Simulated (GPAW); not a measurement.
**Mn pairs in Ge: coupling against concentration**

A nearest pair of Mn atoms sits in cells of Ge of growing size. How does dilution change its coupling?

Main program and level: GPAW 26.7.0; PBE; plane waves with GPAW's PAW setups, scalar-relativistic.

### 1. The starting structure

Symmetry: C2/m, No. 12, monoclinic system. The conventional cell has a = 8.002 Å, b = 8.002 Å, c = 16.974 Å, α = 90.00°, β = 90.00°, γ = 90.00°. Mn has 3 Ge at 2.45 Å and 1 Mn at 2.45 Å nearest. Ge has 3 Ge at 2.45 Å and 1 Mn at 2.45 Å nearest. Nearest to Ge lie 3 Ge at 2.45 Å and 1 Mn at 2.45 Å. Nearest to Ge lie 4 Ge at 2.45 Å. Nearest to Ge lie 4 Ge at 2.45 Å. Model cell: substitutional dopants on the host's lattice, its constants typed without a cited source, atoms not relaxed. Farther neighbours are not listed.

This is the first member shown.

### 2. The first member

This run shows input and output; the others differ as the table says.

Contents of order1.py:

```python
import json
import numpy as np
from ase import Atoms
from ase.parallel import paropen, parprint
from gpaw import GPAW

atoms = Atoms(['Mn', 'Mn', 'Ge', 'Ge', 'Ge', 'Ge', 'Ge', 'Ge', 'Ge', 'Ge', 'Ge', 'Ge', 'Ge', 'Ge', 'Ge', 'Ge', 'Ge', 'Ge', 'Ge', 'Ge', 'Ge', 'Ge', 'Ge', 'Ge'],
    cell=[[16.974, 0.0, 0.0],
         [0.0, 5.658, 0.0],
         [0.0, 0.0, 5.658]],
    scaled_positions=[[0.0, 0.0, 0.0],
         [0.083333, 0.25, 0.25],
         [0.0, 0.5, 0.5],
         [0.083333, 0.75, 0.75],
         [0.166667, 0.0, 0.5],
         [0.25, 0.25, 0.75],
         [0.166667, 0.5, 0.0],
         [0.25, 0.75, 0.25],
         [0.333333, 0.0, 0.0],
         [0.416667, 0.25, 0.25],
         [0.333333, 0.5, 0.5],
         [0.416667, 0.75, 0.75],
         [0.5, 0.0, 0.5],
         [0.583333, 0.25, 0.75],
         [0.5, 0.5, 0.0],
         [0.583333, 0.75, 0.25],
         [0.666667, 0.0, 0.0],
         [0.75, 0.25, 0.25],
         [0.666667, 0.5, 0.5],
         [0.75, 0.75, 0.75],
         [0.833333, 0.0, 0.5],
         [0.916667, 0.25, 0.75],
         [0.833333, 0.5, 0.0],
         [0.916667, 0.75, 0.25]],
    pbc=True,
    magmoms=[4.5, 4.5, 0.0, 0.0, 0.0, 0.0, 0.0, 0.0, 0.0, 0.0, 0.0, 0.0, 0.0, 0.0, 0.0, 0.0, 0.0, 0.0, 0.0, 0.0, 0.0, 0.0, 0.0, 0.0])
atoms.calc = GPAW(mode={'name': 'pw', 'ecut': 450},
    xc='PBE',
    kpts={'size': (2, 5, 5), 'gamma': True},
    occupations={'name': 'fermi-dirac', 'width': 0.05},
    convergence={'density': 1e-05, 'energy': 1e-05},
    maxiter=200,
    mixer={'name': 'pulay', 'beta': 0.05, 'nmaxold': 6, 'weight': 50},
    symmetry={'tolerance': 1e-4},
    txt='order1.txt')
e = atoms.get_potential_energy(force_consistent=True)
res = {'free_energy': e, 'energy_sigma0': atoms.get_potential_energy(), 'fermi_energy': atoms.calc.get_fermi_level()}
res['moments'] = atoms.get_magnetic_moments().tolist()
res['total'] = atoms.get_magnetic_moment()
parprint('site moments (muB):', np.round(res['moments'], 3))
parprint(f"total moment: {res['total']:.3f} muB")
parprint(f'free energy: {e:.6f} eV')
atoms.calc.write('order1.gpw')
with paropen('results.json', 'w') as f:
    json.dump(res, f)
```

Command:

```bash
$ OMP_NUM_THREADS=1 mpirun -n 4 gpaw python order1.py > order1.log
```

Numbers of over 12 decimals in the logs are rounded to 6 here.

The log of the run:

```text
site moments (muB): [ 3.043e+00  3.043e+00 -3.900e-02 -3.900e-02 -4.600e-02  2.000e-03
 -4.600e-02  2.000e-03 -8.000e-03 -4.000e-03 -4.000e-03 -2.000e-03
 -3.000e-03 -3.000e-03 -3.000e-03 -3.000e-03 -4.000e-03 -8.000e-03
 -2.000e-03 -4.000e-03  2.000e-03 -4.600e-02  2.000e-03 -4.600e-02]
total moment: 6.129 muB
free energy: -114.473109 eV

--- order1.txt ---
Input parameters:
  mode=PW(ecut=450),
  convergence={'density': 1e-05, 'energy': 1e-05},
  kpts=MonkhorstPack(size=(2, 5, 5), gamma=True),
  maxiter=200,
  mixer=Pulay(name='pulay', nmaxold=6, beta=0.05, weight=50, sigma=0.015, g_ss=None),
  occupations=Occupations(name='fermi-dirac', width=0.05),
  symmetry=Symmetry(tolerance=0.0001),
  xc=XC(name='PBE')

Diagonalizing LCAO Hamiltonian
Converting LCAO to pw mode
    .-----------------------------------------.
   /|                                         |
  / |  Ge            Ge            Ge         |
 *  |                                         |
 |  |       Ge            Ge            Ge    |
 | Ge           Ge             Ge             |
 |  |   Ge    Ge      Ge    Ge      Ge    Ge  |
 |  .-----------------------------------------.
 | / Mn   Ge       Ge  Ge        Ge  Ge      /
 |/                                         /
 Mn------------Ge------------Ge------------*

Atoms  # Å, Bohr magnetons
|    | symbol |         x |        y |        z |    initial magnetic moments |
|----|--------|-----------|----------|----------|-----------------------------|
|  0 |     Mn |  0.000000 | 0.000000 | 0.000000 | ( 0.0000,  0.0000,  4.5000) |
[...]
Zero:              0.438374
  External:          0.000000
  Xc:             -147.764993
  Entropy:          -0.034395
  Spinorbit:         0.000000
  ----------------------------
  Free energy:    -114.473109
  Extrapolated:   -114.455911

dipole moment: (-93.386776, -104.891847, -104.891847)  # |e|*Ang

Total magnetic moment: (0.000000, 0.000000, 6.129467)

Local magnetic moments
|        x |        y |         z |
|----------|----------|-----------|
| 0.000000 | 0.000000 |  3.042819 |  # Mn   0
| 0.000000 | 0.000000 |  3.042832 |  # Mn   1
| 0.000000 | 0.000000 | -0.039015 |  # Ge   2
| 0.000000 | 0.000000 | -0.039015 |  # Ge   3
| 0.000000 | 0.000000 | -0.045567 |  # Ge   4
[...]
| 0.000000 | 0.000000 |  0.002158 |  # Ge  20
| 0.000000 | 0.000000 | -0.045567 |  # Ge  21
| 0.000000 | 0.000000 |  0.002158 |  # Ge  22
| 0.000000 | 0.000000 | -0.045567 |  # Ge  23

Fermi level: 5.351
Eigenvalues  # (at kpt = [0.000, 0.000, 0.000])
| band index |      eig [eV] | occ [0-1] |      eig [eV] | occ [0-1] |
|------------|---------------|-----------|---------------|-----------|
|          0 |       -74.996 |     1.000 |       -71.634 |     1.000 |
|        ... |               |           |               |           |
|         51 |         3.587 |     1.000 |         4.907 |     1.000 |
|         52 |         3.656 |     1.000 |         5.003 |     0.999 |
|         53 |         3.918 |     1.000 |         5.095 |     0.994 |
|         54 |         4.045 |     1.000 |         5.323 |     0.636 |
[...]
|         64 |         6.425 |     0.000 |         6.775 |     0.000 |
|         65 |         6.464 |     0.000 |         6.814 |     0.000 |
|         66 |         6.704 |     0.000 |         7.001 |     0.000 |
|        ... |               |           |               |           |
|         80 |         8.548 |     0.000 |         8.747 |     0.000 |

No gap
No difference between direct/indirect transitions


[key lines of the parts left out:]
Converged in 40 steps
```

Run time: 13 min. Hardware: 4 MPI ranks of Arm Neoverse V1, shared host; peak memory 2.1 GiB.

After 40 cycles the largest moment stands at 3.04 μB.

### 3. The series

The mesh follows the cell. Each member is run with parallel and with opposed moments. For E = −J e1·e2 with unit vectors, counted once a pair, J = (E_opposed − E_parallel) / 2n, n being the images of the partner at that distance, since the cell repeats. Farther images are folded into J, and in so small a cell they can weigh as much as the nearest, so J is an effective number of this cell and no pair coupling.

```csv
share of the sites,"atoms, n",parallel (eV),opposed (eV),opposed less parallel (meV),J (meV),"mean moment, parallel (μB)","mean moment, opposed (μB)","net moment, parallel (μB a cell)"
0.083,"24, 1",-114.4731,-114.9931,-519.95,-259.98,3.04,3.24,6.13
0.125,"16, 1",-78.4409,-78.9746,-533.65,-266.82,3.02,3.24,6.04
0.250,"8, 1",-42.4236,-43.0886,-665.05,-332.52,2.97,3.26,6.03
```

```
share of the sites 0.125: J = -533.65 / (2 × 1) = -266.82 meV
```

### 4. Results

* strongest coupling: -332.52 meV at share of the sites 0.250
* parallel lower at: no member
* opposed lower at: 0.083, 0.125, 0.250

Opposed moments are lower wherever the coupling is resolved; it is strongest at share of the sites 0.250, -332.52 meV, and stands at -332.52 meV for the last member. Differences under about 1 meV are not resolved, and mesh and smearing were not tested in this series. The atoms were not relaxed, which can shift moments and couplings. The cells are small and neutral, with no compensating defects, so carriers and concentrations exceed those of most samples. Trends hold for the rows shown; the series may have further members. Spin–orbit coupling is left out.

[Logs and program files are shortened in this print: banners, set-up blocks, solver, clock and traceback lines can be left out without a mark of their own.]

[Logs are printed without paths, hosts, clocks, repeated set-up lines and the standing remarks that a program may print on its own settings, such as how far it seeks lower states.]

[Hosts, paths, dates, database ids (printed as entryN), source tags and the programs' standing remarks are cut or masked in the printed files.]

[Where a cell is said to come from a database of computed structures, the database is the Materials Project.]
